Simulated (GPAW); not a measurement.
**A GW run on PtSe2 (1T monolayer) in GPAW, with inputs changed**

A base run on PtSe2 (1T monolayer), then changed inputs.

Program: GPAW 26.7.0. Level of theory: LDA and many-body steps on it, plane waves. Results are calculated unless marked as measured.

## Step 1: Starting point

The cell holds 3 atoms: 1 Pt and 2 Se. Cell: a = 3.669 Å, b = 3.669 Å, c = 14.100 Å, α = 90.0°, β = 90.0°, γ = 120.0°. Vacuum lies along c.

As a file:

```cif
data_structure
_symmetry_space_group_name_H-M 'P 1'
_symmetry_Int_Tables_number 1
_cell_length_a 3.6686
_cell_length_b 3.6686
_cell_length_c 14.1000
_cell_angle_alpha 90.000
_cell_angle_beta 90.000
_cell_angle_gamma 120.000
_cell_volume 164.34
loop_
_atom_site_label
_atom_site_type_symbol
_atom_site_fract_x
_atom_site_fract_y
_atom_site_fract_z
_atom_site_occupancy
Pt1 Pt 0.00000 0.00000 0.50000 1
Se2 Se 0.33333 0.66667 0.59161 1
Se3 Se 0.66667 0.33333 0.40839 1
```

The structure was relaxed with LDA. The runs that relaxed it are not among those shown. Spin-orbit coupling is left out unless a step names it.

## Step 2: Base

This step: GPAW 26.7.0; G0W0 on LDA, plane waves, PAW.

Now the one-shot GW correction: screening in the RPA, then the self-energy of the levels asked for.

File run.py:

```python
import json
import numpy as np
from gpaw.mpi import world
from gpaw.response.g0w0 import G0W0

gw = G0W0('full.gpw',
    filename='gw',
    kpts=[0, 3],
    bands=(12, 16),
    ecut=30,
    nbands=61,
    truncation='2D',
    integrate_gamma='sphere',
    q0_correction=True,
    frequencies={'type': 'nonlinear', 'domega0': 0.15, 'omega2': 15.0},
    eta=0.1,
    nblocksmax=True)
gw.calculate()
res = {mode: {k: v for k, v in r.items() if k != 'sigma_eskwn'}
       for mode, r in gw.all_results.items()}

if world.rank == 0:
    with open('result.json', 'w') as f:
        json.dump(res, f, default=lambda x: x.tolist())
```

Launch:

```
> mpirun -n 16 gpaw python run.py
```

Numbers of over 12 decimals in the logs are rounded to 6 here.

Output:

```text
Using integrator: PointIntegrator
NonLinearFrequencyDescriptor(from 0.000 to 81.262 eV, 168 points)
Nonperiodic BCs:  [False False  True]
Using integrator: PointIntegrator
NonLinearFrequencyDescriptor(from 0.000 to 81.262 eV, 168 points)
Nonperiodic BCs:  [False False  True]
Applying analytical 2D correction to W:
    Evaluating Gamma point contribution to W on a 17x17x1 grid
  ___  _ _ _
 |   || | | |
 | | || | | |
 |__ ||_____|
 |___|

BZ k-points: Symmetries present (total): 12

  [... matrices ...]
81 k-points: 9 x 9 x 1 Monkhorst-Pack grid
12 k-points in the irreducible part of the Brillouin zone
       k-points in crystal coordinates                weights
   0:     0.00000000    0.00000000    0.00000000          1/81
   1:     0.11111111    0.00000000    0.00000000          6/81
   2:     0.22222222   -0.11111111    0.00000000          6/81
   3:     0.22222222    0.00000000    0.00000000          6/81
   4:     0.33333333   -0.11111111    0.00000000         12/81
   5:     0.33333333    0.00000000    0.00000000          6/81
   6:     0.33333333    0.33333333    0.00000000          2/81
   7:     0.44444444   -0.22222222    0.00000000          6/81
   8:     0.44444444   -0.11111111    0.00000000         12/81
   9:     0.44444444    0.00000000    0.00000000          6/81
          ...
  11:     0.44444444    0.44444444    0.00000000          6/81

Distributing spins, k-points and bands (1 x 2 x 4) over 2 processes
Number of blocks: 8

Quasi particle states:
k-points (IBZ indices): [0, 3]
Band range: (12, 16)
  [... matrices ...]
Computational parameters:
Plane wave cut-off: 30 eV
Number of bands: 61
Coulomb cutoff: 2D
Broadening: 0.1 eV

fxc modes: GW
Kernel: RPA
Using full-frequency real axis integration
Summing all q:

Calculating screened Coulomb potential
2D Coulomb truncation
NonLinearFrequencyDescriptor(from 0.000 to 81.262 eV, 168 points)
Removing empty qpoint cache files...

Calculating chi0 body with:
    Ground state adapter containing:
    Number of spins: 1
    Number of kpoints: 81
    Number of irreducible kpoints: 12
    Number of completely occupied states: 14
    Number of partially occupied states: 14
    Occupied states memory: 4.844970703125 M / cpu

    Linear response parametrization:
    q_c: [0.0, 0.0, 0.0]
    Number of frequency points: 168
    Planewave cutoff: 30.0
    Number of bands: 61
    Number of planewaves: 67
    Broadening (eta): 0.1
    comm.size: 16
    kncomm.size: 2
    blockcomm.size: 8

    Memory estimate of potentially large arrays:
        chi0_wGG: 1.438431 M / cpu
Integrating chi0 body.

Symmetries of q_c:
    Direct symmetries (Uq -> q): 12
    Indirect symmetries (TUq -> q): 0
In total 12 allowed symmetries.

  [... matrices ...]
12 groups of equivalent kpoints. 85.185185% reduction.

Integral kind: spectral function
Integrating chi0 head and wings.

Symmetries of q_c:
    Direct symmetries (Uq -> q): 12
    Indirect symmetries (TUq -> q): 0
In total 12 allowed symmetries.

  [... matrices ...]
12 groups of equivalent kpoints. 85.185185% reduction.

Integral kind: spectral function wings

Calculating chi0 body with:
    Ground state adapter containing:
    Number of spins: 1
    Number of kpoints: 81
    Number of irreducible kpoints: 12
    Number of completely occupied states: 14
    Number of partially occupied states: 14
    Occupied states memory: 4.844970703125 M / cpu

[... the further q-points ...]

Results:
f:      Occupation numbers
eps:     KS-eigenvalues [eV]
vxc:     KS vxc [eV]
exx:     Exact exchange [eV]
sigma:   Self-energies [eV]
dsigma:  Self-energy derivatives
Z:       Renormalization factors
qp:      QP-energies [eV]

k-point 0 (0): (0.000, 0.000, 0.000)                GW
band       f     eps     vxc     exx   sigma  dsigma       Z      qp
                                                                   GW
  12   1.000  -1.120 -16.604 -17.829   1.789  -0.365   0.733  -0.707
  13   1.000  -1.120 -16.604 -17.829   1.789  -0.365   0.733  -0.707
  14   0.000   2.007 -21.117 -17.192  -2.037  -0.599   0.626   3.188
  15   0.000   2.007 -21.117 -17.192  -2.037  -0.599   0.626   3.188

k-point 1 (3): (0.222, 0.000, 0.000)                GW
band       f     eps     vxc     exx   sigma  dsigma       Z      qp
                                                                   GW
  12   1.000  -1.368 -18.577 -20.484   2.395  -0.374   0.728  -1.013
  13   1.000  -1.321 -15.549 -17.150   1.938  -0.393   0.718  -1.078
  14   0.000   0.226 -19.307 -16.065  -1.515  -0.358   0.737   1.498
  15   0.000   1.563 -20.264 -16.282  -2.036  -0.567   0.638   2.805
```

It took 42 s on 16 MPI ranks of Arm Neoverse V2, shared host; peak memory 4.8 GiB.

This step gave:

- G0W0 gap on the points computed: 2.206 eV
- least direct G0W0 gap on the computed points: 2.511 eV
- Z at the valence top: 0.7325
- Z at the conduction bottom: 0.7365
- starting gap on the mesh: 1.346 eV
- k of the valence top: 0, 0, 0
- k of the conduction bottom: 0.2222, 0, 0

The gap on the mesh goes from 1.35 eV to 2.21 eV, a correction of +0.86 eV.

## Step 3: Bands and relbands together

run.py: that of step 2 with these lines changed.

```diff
@@ -9,4 +9,4 @@
     bands=(12, 16),
-    ecut=30,
-    nbands=61,
+    ecut=40,
+    nbands=94,
     truncation='2D',
@@ -16,3 +16,4 @@
     eta=0.1,
-    nblocksmax=True)
+    nblocksmax=True,
+    relbands=(-1, 1))
 gw.calculate()
```

Launch:

```
> mpirun -n 16 gpaw python run.py
```

Output:

```text
Using integrator: PointIntegrator
NonLinearFrequencyDescriptor(from 0.000 to 91.563 eV, 174 points)
Nonperiodic BCs:  [False False  True]
Using integrator: PointIntegrator
NonLinearFrequencyDescriptor(from 0.000 to 91.563 eV, 174 points)
Nonperiodic BCs:  [False False  True]

--- the script ended with ---
ValueError: Use bands or relbands!
```

Run time: 12 s. Hardware: 16 MPI ranks; peak memory 2.9 GiB.

The run stopped with an error after 12 s.

The program's words: ValueError: Use bands or relbands!

The fault put into this input: bands and relbands together.

## Step 4: The runs together

Times are wall times on 16 MPI ranks of Arm Neoverse V2, shared host, good to a factor of about two.

| run | mesh | bands | screening cutoff (eV) | DFT gap (eV) | gap on the mesh (eV) | direct (eV) | time |
| --- | --- | --- | --- | --- | --- | --- | --- |
| base | 9×9×1 | 61 | 30 | 1.346 | 2.206 | 2.511 | 42 s |

## Step 5: Results

```
base         : 2.206 eV
known limits : not at the basis limit; no spin polarisation; d states lean on the start; no spin-orbit coupling
```

What this shows: Bands and cutoff are finite, so the gap is not at the basis limit. The miss can reach some tenths of an eV and take either sign; the mesh is an error of its own. These stock PAW sets were not made for GW; the filled d or f shell of Se lies in the frozen core, which bears on start and correction. In the G0W0 run levels were corrected at 2 k points alone, so a gap called «on the mesh» is the least over those, and an edge elsewhere would be missed. Mesh or cutoff lie under what a gap needs, so these runs test behaviour and cost; their gaps are not to be quoted. The runs have no spin polarisation. For a closed low-spin shell that is the natural state; where a d or f shell is open it is a constraint, and the gap is then not the crystal's own. With d states at the gap, one-shot GW leans hard on its start. The many-body steps are scalar-relativistic: spin-orbit coupling is not in them.

[Paths, hosts, dates, memory and timing lines, banners, echoed tables and standing remarks are left out of the program output.]

[Logs are printed without paths, hosts, clocks, repeated set-up lines and the standing remarks that a program may print on its own settings, such as how far it seeks lower states.]

[Runs of the session that timed out or met a known fault of the program may be left out.]

[Hosts, paths, dates, database ids (printed as entryN), source tags and the programs' standing remarks are cut or masked in the printed files.]
